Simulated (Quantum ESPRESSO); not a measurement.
# NaMgI3 (invented, perovskite type): band edges, effective masses and transport, part 4 of 5

Wanted: the gap, valleys, effective masses and constant-relaxation-time transport of NaMgI3 (invented, perovskite type).

Quantum ESPRESSO 7.5; DFT PBE, scalar-relativistic, plane waves, GBRV ultrasoft pseudopotentials.

So far, gap on the ground-state mesh (eV): step 2 (a first look on a coarse mesh) 1.16; step 3 (relaxing cell and atoms, occupations fixed, SCF threshold …) 1.18. The relaxed cell has a = 5.815 Å (conventional setting).

## (5) Band mesh and path

Transport needs the bands over the whole zone. They are solved at fixed density on 10×10×10 points, with empty bands.

nscf.in reads:

```
&control
  verbosity = 'high'
   calculation = 'nscf'
   prefix = 'x'
   outdir = './tmp'
   pseudo_dir = './pseudo'
/
&system
  nbnd = 31
   ibrav = 0
   nat = 5
   ntyp = 3
   ecutwfc = 45.0
   ecutrho = 270.0
   occupations = 'fixed'
/
&electrons
  diago_full_acc = .true.
  diago_thr_init = 1.0d-9
   conv_thr = 1.0d-12
   mixing_beta = 0.7
   electron_maxstep = 100
/
ATOMIC_SPECIES
 Na     22.9898  Na.upf
 Mg     24.3050  Mg.upf
 I     126.9045  I.upf
CELL_PARAMETERS angstrom
     5.815176115    0.000000000    0.000000000
     0.000000000    5.815176115    0.000000000
     0.000000000    0.000000000    5.815176115
ATOMIC_POSITIONS crystal
 Na     0.000000000   0.000000000   0.000000000
 Mg     0.500000000   0.500000000   0.500000000
 I      0.500000000   0.500000000   0.000000000
 I      0.500000000   0.000000000   0.500000000
 I      0.000000000   0.500000000   0.500000000
K_POINTS automatic
 10 10 10 0 0 0
```

Started as:

```bash
$ OMP_NUM_THREADS=1 mpirun -n 4 pw.x -nk 4 -in nscf.in > nscf.out
```

The log of the run:

```text
[banner, memory and clock lines left out]
Program PWSCF v.7.5

     Atomic positions and unit cell read from directory:
     ./tmp/x.save/

     Message from routine setup:
     using ibrav=0 with symmetry is DISCOURAGED, use correct ibrav instead

     G-vector sticks info

     bravais-lattice index     =            0
     lattice parameter (alat)  =      10.9891  a.u.
     unit-cell volume          =    1327.0437 (a.u.)^3
     number of atoms/cell      =            5
     number of atomic types    =            3
     number of electrons       =        40.00
     number of Kohn-Sham states=           31
     kinetic-energy cutoff     =      45.0000  Ry
     charge density cutoff     =     270.0000  Ry
     Exchange-correlation= SLA  PW   PBE  PBE
                           (   1   4   3   4   0   0   0)

     celldm(1)=  10.989090  celldm(2)=   0.000000  celldm(3)=   0.000000
     celldm(4)=   0.000000  celldm(5)=   0.000000  celldm(6)=   0.000000

     crystal axes: (cart. coord. in units of alat)
               a(1) = (   1.000000   0.000000   0.000000 )
               a(2) = (   0.000000   1.000000   0.000000 )
               a(3) = (   0.000000   0.000000   1.000000 )

     reciprocal axes: (cart. coord. in units 2 pi/alat)
               b(1) = (  1.000000  0.000000  0.000000 )
               b(2) = (  0.000000  1.000000  0.000000 )
               b(3) = (  0.000000  0.000000  1.000000 )

     PseudoPot. # 1 for Na read from file:
     ./pseudo/Na.upf
     Pseudo is Ultrasoft, Zval =  9.0
     Using radial grid of  819 points,  5 beta functions with:
                l(1) =   0
                l(2) =   0
                l(3) =   1
                l(4) =   1
                l(5) =   2
     Q(r) pseudized with  8 coefficients,  rinner =    1.250   1.250   1.250
                                                       1.250   1.250

     PseudoPot. # 2 for Mg read from file:
     ./pseudo/Mg.upf
     Pseudo is Ultrasoft, Zval = 10.0
     Using radial grid of  821 points,  7 beta functions with:
                l(1) =   0
                l(2) =   0
                l(3) =   0
                l(4) =   1
                l(5) =   1
                l(6) =   2
                l(7) =   2
     Q(r) pseudized with  8 coefficients,  rinner =    1.200   1.200   1.200
                                                       1.200   1.200

     PseudoPot. # 3 for I  read from file:
     ./pseudo/I.upf
     Pseudo is Ultrasoft + core correction, Zval =  7.0
     Using radial grid of  893 points,  6 beta functions with:
                l(1) =   0
                l(2) =   0
                l(3) =   1
                l(4) =   1
                l(5) =   2
                l(6) =   2
     Q(r) pseudized with  8 coefficients,  rinner =    1.500   1.500   1.500
                                                       1.500   1.500

     atomic species   valence    mass     pseudopotential
     Na                9.00    22.98980     Na( 1.00)
     Mg               10.00    24.30500     Mg( 1.00)
     I                 7.00   126.90450     I ( 1.00)

     48 Sym. Ops., with inversion, found

   Cartesian axes

     site n.     atom                  positions (alat units)
         1        Na     tau(   1) = (   0.0000000   0.0000000   0.0000000  )
         2        Mg     tau(   2) = (   0.5000000   0.5000000   0.5000000  )
         3        I      tau(   3) = (   0.5000000   0.5000000   0.0000000  )
         4        I      tau(   4) = (   0.5000000   0.0000000   0.5000000  )
         5        I      tau(   5) = (   0.0000000   0.5000000   0.5000000  )

   Crystallographic axes

     site n.     atom                  positions (cryst. coord.)
         1        Na     tau(   1) = (  0.0000000  0.0000000  0.0000000  )
         2        Mg     tau(   2) = (  0.5000000  0.5000000  0.5000000  )
         3        I      tau(   3) = (  0.5000000  0.5000000  0.0000000  )
         4        I      tau(   4) = (  0.5000000  0.0000000  0.5000000  )
         5        I      tau(   5) = (  0.0000000  0.5000000  0.5000000  )

     number of k points=    56
                       cart. coord. in units 2pi/alat
        k(    1) = (   0.0000000   0.0000000   0.0000000), wk =   0.0020000
        k(    2) = (   0.0000000   0.0000000   0.1000000), wk =   0.0120000
        k(    3) = (   0.0000000   0.0000000   0.2000000), wk =   0.0120000
        k(    4) = (   0.0000000   0.0000000   0.3000000), wk =   0.0120000
        k(    5) = (   0.0000000   0.0000000   0.4000000), wk =   0.0120000
        k(    6) = (   0.0000000   0.0000000  -0.5000000), wk =   0.0060000
        [...]

                       cryst. coord.
        k(    1) = (   0.0000000   0.0000000   0.0000000), wk =   0.0020000
        k(    2) = (   0.0000000   0.0000000   0.1000000), wk =   0.0120000
        k(    3) = (   0.0000000   0.0000000   0.2000000), wk =   0.0120000
        k(    4) = (   0.0000000   0.0000000   0.3000000), wk =   0.0120000
        k(    5) = (   0.0000000   0.0000000   0.4000000), wk =   0.0120000
        k(    6) = (   0.0000000   0.0000000  -0.5000000), wk =   0.0060000
        [...]

     Dense  grid:    99561 G-vectors     FFT dimensions: (  60,  60,  60)

     Smooth grid:    54339 G-vectors     FFT dimensions: (  48,  48,  48)

     Dynamical RAM for                 wfc:       3.20 MB

     Dynamical RAM for     wfc (w. buffer):       3.20 MB

     Dynamical RAM for           str. fact:       4.56 MB

     Dynamical RAM for           local pot:       0.00 MB

     Dynamical RAM for          nlocal pot:       8.88 MB

     Dynamical RAM for                qrad:       5.28 MB

     Dynamical RAM for          rho,v,vnew:       9.50 MB

     Dynamical RAM for           G-vectors:       6.11 MB

     Dynamical RAM for          h,s,v(r/c):       0.18 MB

     Dynamical RAM for          <psi|beta>:       0.04 MB

     Dynamical RAM for                 psi:       6.40 MB

     Dynamical RAM for                hpsi:       6.40 MB

     Dynamical RAM for                spsi:       6.40 MB

     Dynamical RAM for      wfcinit/wfcrot:       6.42 MB

     Dynamical RAM for           addusdens:      80.14 MB

     Check: negative core charge=   -0.000002

     The potential is recalculated from file :
     ./tmp/x.save/charge-density

     Starting wfcs are   22 randomized atomic wfcs +    9 random wfcs

     Band Structure Calculation
     Davidson diagonalization with overlap

     Computing kpt #:     1  of    14 on this pool

     Computing kpt #:     2  of    14 on this pool

     Computing kpt #:     3  of    14 on this pool

     Computing kpt #:     4  of    14 on this pool

     Computing kpt #:     5  of    14 on this pool

     Computing kpt #:     6  of    14 on this pool

     Computing kpt #:     7  of    14 on this pool

     Computing kpt #:     8  of    14 on this pool

     Computing kpt #:     9  of    14 on this pool

     Computing kpt #:    10  of    14 on this pool

     Computing kpt #:    11  of    14 on this pool

     Computing kpt #:    12  of    14 on this pool

     Computing kpt #:    13  of    14 on this pool

     Computing kpt #:    14  of    14 on this pool

     ethr =  1.00E-09,  avg # of iterations = 59.2

     End of band structure calculation

          k = 0.0000 0.0000 0.0000 (  6763 PWs)   bands (ev):

   -73.7862 -50.4372 -40.5476 -40.5476 -40.5476 -22.3356 -22.3356 -22.3356
    -9.7858  -8.9661  -8.9661  -0.9235  -0.9235  -0.9235   1.3506   1.3506
     1.3506   1.6530   1.6530   1.6530   3.3684   4.6017   7.5815   7.5815
     7.5815   7.8171   7.8171   9.8875   9.8875   9.8875  11.5245

          k = 0.0000 0.0000 0.1000 (  6787 PWs)   bands (ev):

   -73.7862 -50.4372 -40.5476 -40.5476 -40.5476 -22.3356 -22.3356 -22.3356
    -9.7699  -8.9850  -8.9655  -0.9096  -0.9023  -0.9023   1.3230   1.3230
     1.3280   1.4911   1.6258   1.6258   3.5423   4.7382   7.6095   7.6886
     7.6886   7.8022   7.9383   9.7661   9.7909   9.7909  11.2704

          k = 0.0000 0.0000 0.2000 (  6791 PWs)   bands (ev):

   -73.7862 -50.4372 -40.5476 -40.5476 -40.5476 -22.3356 -22.3356 -22.3356
    -9.7239  -9.0385  -8.9639  -0.8657  -0.8430  -0.8430   1.1413   1.2254
     1.2254   1.2707   1.5806   1.5806   3.9563   5.1021   7.6880   7.6890
     7.9611   7.9611   8.2851   9.5993   9.6475   9.6475  10.5134

          k = 0.0000 0.0000 0.3000 (  6760 PWs)   bands (ev):

   -73.7862 -50.4372 -40.5476 -40.5476 -40.5476 -22.3356 -22.3356 -22.3356
    -9.6549  -9.1170  -8.9619  -0.7905  -0.7603  -0.7603   0.7720   1.0697
     1.0697   1.2027   1.5577   1.5577   4.4993   5.5803   7.3604   7.8030
     8.2438   8.2438   8.8048   9.3772   9.7010   9.7010   9.8793

     [... levels at further points cut ...]
          k =-0.5000-0.5000-0.5000 (  6776 PWs)   bands (ev):

   -73.7862 -50.4372 -40.5476 -40.5476 -40.5476 -22.3356 -22.3356 -22.3356
    -9.2202  -9.2202  -9.2202  -2.6470  -0.2186  -0.2186  -0.2186   1.1781
     1.1781   2.1895   2.1895   2.1895   4.8052   6.6173   6.6173   6.6173
     9.4563   9.5487   9.5487   9.5487   9.9252   9.9252   9.9252

     highest occupied, lowest unoccupied level (ev):     2.1895    3.3684

     XML data file, pseudopotentials, collected wavefunctions
```

The job ended after 44 s (4 MPI ranks of Intel Xeon Platinum 8488C (Sapphire Rapids), shared host; peak memory 0.15 GiB; 2.9 min of CPU time).

Numbers from this step:

* gap on the band mesh: 1.179 eV

## (6) Bands along a path

Eigenvalues along a path through the zone show the dispersion between the points of the mesh.

A path through the symmetry points, for the eye.

bands.in, as its differences from nscf.in of step 5:

```diff
@@ -2,3 +2,3 @@
   verbosity = 'high'
-   calculation = 'nscf'
+   calculation = 'bands'
    prefix = 'x'
@@ -37,3 +37,12 @@
  I      0.000000000   0.500000000   0.500000000
-K_POINTS automatic
- 10 10 10 0 0 0
+K_POINTS crystal
+ 50
+   0.000000000  0.000000000  0.000000000 1
+   0.000000000  0.062500000  0.000000000 1
+   0.000000000  0.125000000  0.000000000 1
+   0.000000000  0.187500000  0.000000000 1
+   0.000000000  0.250000000  0.000000000 1
+   0.000000000  0.312500000  0.000000000 1
+   0.000000000  0.375000000  0.000000000 1
+   0.000000000  0.437500000  0.000000000 1
+      [... 42 more points cut here ...]
```

Started as:

```bash
$ OMP_NUM_THREADS=1 mpirun -n 4 pw.x -nk 4 -in bands.in > bands.out
```

The log of the run:

```text
[banner, memory and clock lines left out]
Program PWSCF v.7.5

     Atomic positions and unit cell read from directory:
     ./tmp/x.save/

     Message from routine setup:
     using ibrav=0 with symmetry is DISCOURAGED, use correct ibrav instead

     G-vector sticks info

     bravais-lattice index     =            0
     lattice parameter (alat)  =      10.9891  a.u.
     unit-cell volume          =    1327.0437 (a.u.)^3
     number of atoms/cell      =            5
     number of atomic types    =            3
     number of electrons       =        40.00
     number of Kohn-Sham states=           31
     kinetic-energy cutoff     =      45.0000  Ry
     charge density cutoff     =     270.0000  Ry
     Exchange-correlation= SLA  PW   PBE  PBE
                           (   1   4   3   4   0   0   0)

     celldm(1)=  10.989090  celldm(2)=   0.000000  celldm(3)=   0.000000
     celldm(4)=   0.000000  celldm(5)=   0.000000  celldm(6)=   0.000000

     crystal axes: (cart. coord. in units of alat)
               a(1) = (   1.000000   0.000000   0.000000 )
               a(2) = (   0.000000   1.000000   0.000000 )
               a(3) = (   0.000000   0.000000   1.000000 )

     reciprocal axes: (cart. coord. in units 2 pi/alat)
               b(1) = (  1.000000  0.000000  0.000000 )
               b(2) = (  0.000000  1.000000  0.000000 )
               b(3) = (  0.000000  0.000000  1.000000 )

     PseudoPot. # 1 for Na read from file:
     ./pseudo/Na.upf
     Pseudo is Ultrasoft, Zval =  9.0
     Using radial grid of  819 points,  5 beta functions with:
                l(1) =   0
                l(2) =   0
                l(3) =   1
                l(4) =   1
                l(5) =   2
     Q(r) pseudized with  8 coefficients,  rinner =    1.250   1.250   1.250
                                                       1.250   1.250

     PseudoPot. # 2 for Mg read from file:
     ./pseudo/Mg.upf
     Pseudo is Ultrasoft, Zval = 10.0
     Using radial grid of  821 points,  7 beta functions with:
                l(1) =   0
                l(2) =   0
                l(3) =   0
                l(4) =   1
                l(5) =   1
                l(6) =   2
                l(7) =   2
     Q(r) pseudized with  8 coefficients,  rinner =    1.200   1.200   1.200
                                                       1.200   1.200

     PseudoPot. # 3 for I  read from file:
     ./pseudo/I.upf
     Pseudo is Ultrasoft + core correction, Zval =  7.0
     Using radial grid of  893 points,  6 beta functions with:
                l(1) =   0
                l(2) =   0
                l(3) =   1
                l(4) =   1
                l(5) =   2
                l(6) =   2
     Q(r) pseudized with  8 coefficients,  rinner =    1.500   1.500   1.500
                                                       1.500   1.500

     atomic species   valence    mass     pseudopotential
     Na                9.00    22.98980     Na( 1.00)
     Mg               10.00    24.30500     Mg( 1.00)
     I                 7.00   126.90450     I ( 1.00)

     48 Sym. Ops., with inversion, found

   Cartesian axes

     site n.     atom                  positions (alat units)
         1        Na     tau(   1) = (   0.0000000   0.0000000   0.0000000  )
         2        Mg     tau(   2) = (   0.5000000   0.5000000   0.5000000  )
         3        I      tau(   3) = (   0.5000000   0.5000000   0.0000000  )
         4        I      tau(   4) = (   0.5000000   0.0000000   0.5000000  )
         5        I      tau(   5) = (   0.0000000   0.5000000   0.5000000  )

   Crystallographic axes

     site n.     atom                  positions (cryst. coord.)
         1        Na     tau(   1) = (  0.0000000  0.0000000  0.0000000  )
         2        Mg     tau(   2) = (  0.5000000  0.5000000  0.5000000  )
         3        I      tau(   3) = (  0.5000000  0.5000000  0.0000000  )
         4        I      tau(   4) = (  0.5000000  0.0000000  0.5000000  )
         5        I      tau(   5) = (  0.0000000  0.5000000  0.5000000  )

     number of k points=    50
                       cart. coord. in units 2pi/alat
        k(    1) = (   0.0000000   0.0000000   0.0000000), wk =   0.0400000
        k(    2) = (   0.0000000   0.0625000   0.0000000), wk =   0.0400000
        k(    3) = (   0.0000000   0.1250000   0.0000000), wk =   0.0400000
        k(    4) = (   0.0000000   0.1875000   0.0000000), wk =   0.0400000
        k(    5) = (   0.0000000   0.2500000   0.0000000), wk =   0.0400000
        k(    6) = (   0.0000000   0.3125000   0.0000000), wk =   0.0400000
        [...]

                       cryst. coord.
        k(    1) = (   0.0000000   0.0000000   0.0000000), wk =   0.0400000
        k(    2) = (   0.0000000   0.0625000   0.0000000), wk =   0.0400000
        k(    3) = (   0.0000000   0.1250000   0.0000000), wk =   0.0400000
        k(    4) = (   0.0000000   0.1875000   0.0000000), wk =   0.0400000
        k(    5) = (   0.0000000   0.2500000   0.0000000), wk =   0.0400000
        k(    6) = (   0.0000000   0.3125000   0.0000000), wk =   0.0400000
        [...]

     Dense  grid:    99561 G-vectors     FFT dimensions: (  60,  60,  60)

     Smooth grid:    54339 G-vectors     FFT dimensions: (  48,  48,  48)

     Dynamical RAM for                 wfc:       3.20 MB

     Dynamical RAM for     wfc (w. buffer):       3.20 MB

     Dynamical RAM for           str. fact:       4.56 MB

     Dynamical RAM for           local pot:       0.00 MB

     Dynamical RAM for          nlocal pot:       8.88 MB

     Dynamical RAM for                qrad:       5.28 MB

     Dynamical RAM for          rho,v,vnew:       9.50 MB

     Dynamical RAM for           G-vectors:       6.11 MB

     Dynamical RAM for          h,s,v(r/c):       0.18 MB

     Dynamical RAM for          <psi|beta>:       0.04 MB

     Dynamical RAM for                 psi:       6.40 MB

     Dynamical RAM for                hpsi:       6.40 MB

     Dynamical RAM for                spsi:       6.40 MB

     Dynamical RAM for      wfcinit/wfcrot:       6.42 MB

     Dynamical RAM for           addusdens:      80.14 MB

     Check: negative core charge=   -0.000002

     The potential is recalculated from file :
     ./tmp/x.save/charge-density

     Starting wfcs are   22 randomized atomic wfcs +    9 random wfcs

     Band Structure Calculation
     Davidson diagonalization with overlap

     Computing kpt #:     1  of    13 on this pool

     Computing kpt #:     2  of    13 on this pool

     Computing kpt #:     3  of    13 on this pool

     Computing kpt #:     4  of    13 on this pool

     Computing kpt #:     5  of    13 on this pool

     Computing kpt #:     6  of    13 on this pool

     Computing kpt #:     7  of    13 on this pool

     Computing kpt #:     8  of    13 on this pool

     Computing kpt #:     9  of    13 on this pool

     Computing kpt #:    10  of    13 on this pool

     Computing kpt #:    11  of    13 on this pool

     Computing kpt #:    12  of    13 on this pool

     Computing kpt #:    13  of    13 on this pool

     ethr =  1.00E-09,  avg # of iterations = 59.2

     End of band structure calculation

          k = 0.0000 0.0000 0.0000 (  6763 PWs)   bands (ev):

   -73.7862 -50.4372 -40.5476 -40.5476 -40.5476 -22.3356 -22.3356 -22.3356
    -9.7858  -8.9661  -8.9661  -0.9235  -0.9235  -0.9235   1.3506   1.3506
     1.3506   1.6530   1.6530   1.6530   3.3684   4.6017   7.5815   7.5815
     7.5815   7.8171   7.8171   9.8875   9.8875   9.8875  11.5245

          k = 0.0000 0.0625 0.0000 (  6779 PWs)   bands (ev):

   -73.7862 -50.4372 -40.5476 -40.5476 -40.5476 -22.3356 -22.3356 -22.3356
    -9.7796  -8.9735  -8.9658  -0.9181  -0.9151  -0.9151   1.3403   1.3403
     1.3416   1.5855   1.6414   1.6414   3.4400   4.6560   7.5925   7.6243
     7.6243   7.8128   7.8648   9.8347   9.8456   9.8456  11.4148

          k = 0.0000 0.1250 0.0000 (  6787 PWs)   bands (ev):

   -73.7862 -50.4372 -40.5476 -40.5476 -40.5476 -22.3356 -22.3356 -22.3356
    -9.7610  -8.9953  -8.9651  -0.9017  -0.8907  -0.8907   1.3059   1.3059
     1.3162   1.4130   1.6138   1.6138   3.6294   4.8114   7.6250   7.7454
     7.7454   7.7885   8.0053   9.7157   9.7498   9.7498  11.1568

          k = 0.0000 0.1875 0.0000 (  6775 PWs)   bands (ev):

   -73.7862 -50.4372 -40.5476 -40.5476 -40.5476 -22.3356 -22.3356 -22.3356
    -9.7311  -9.0302  -8.9641  -0.8730  -0.8521  -0.8521   1.1886   1.2418
     1.2418   1.2790   1.5853   1.5853   3.8962   5.0476   7.6767   7.7127
     7.9223   7.9223   8.2308   9.6122   9.6595   9.6595  10.6401

     [... levels at further points cut ...]
          k = 0.5000 0.5000 0.0000 (  6784 PWs)   bands (ev):

   -73.7862 -50.4372 -40.5476 -40.5476 -40.5476 -22.3356 -22.3356 -22.3356
    -9.2646  -9.2311  -9.2311  -1.7362  -0.3261  -0.3106   0.7760   0.7760
     0.9061   0.9061   1.1633   2.1755   6.0631   7.2807   7.3059   7.3059
     7.4445   8.1773   8.1773   9.8768  10.3266  10.3266  10.6450

     XML data file, pseudopotentials, collected wavefunctions
```

Elapsed: 38 s, on 4 MPI ranks; peak memory 0.15 GiB; 2.5 min of CPU time.

The electronic bands at the labelled points (eV, zero at the Fermi or highest occupied level of the dense run; v1 is the highest filled band, c1 the lowest empty one):

```tsv
point	v4	v3	v2	v1	c1	c2	c3	c4
Γ	-0.84	-0.54	-0.54	-0.54	1.18	2.41	5.39	5.39
halfway	-1.04	-0.95	-0.62	-0.62	2.03	3.15	5.36	5.55
X	-1.32	-1.06	-0.64	-0.64	3.36	3.77	4.57	5.77
halfway	-1.30	-0.94	-0.83	-0.41	3.78	3.84	5.21	5.58
M	-1.28	-1.28	-1.03	-0.01	3.87	5.09	5.12	5.12
halfway	-1.08	-0.87	-0.83	-0.45	2.56	3.60	5.53	5.70
Γ	-0.84	-0.54	-0.54	-0.54	1.18	2.41	5.39	5.39
halfway	-1.60	-0.46	-0.43	-0.43	2.92	3.63	4.84	6.09
R	-1.01	0.00	0.00	0.00	2.62	4.43	4.43	4.43
halfway	-1.28	-0.56	-0.43	-0.32	3.42	3.98	5.20	5.36
X	-1.32	-1.06	-0.64	-0.64	3.36	3.77	4.57	5.77
jump to R	-1.01	0.00	0.00	0.00	2.62	4.43	4.43	4.43
halfway	-1.02	-0.44	-0.44	-0.01	3.07	4.81	4.81	4.90
M	-1.28	-1.28	-1.03	-0.01	3.87	5.09	5.12	5.12
```

The path shows an indirect gap of 1.18 eV (valence top at R, conduction bottom at Γ). The least direct gap is 1.72 eV.

(Part 4 of 5 ends here.)

[Launcher and loader lines and one remark on files are left out of these logs.]

[Logs are printed without paths, hosts, clocks, repeated set-up lines and the standing remarks that a program may print on its own settings, such as how far it seeks lower states.]

[Hosts, paths, dates, database ids (printed as entryN), source tags and the programs' standing remarks are cut or masked in the printed files.]
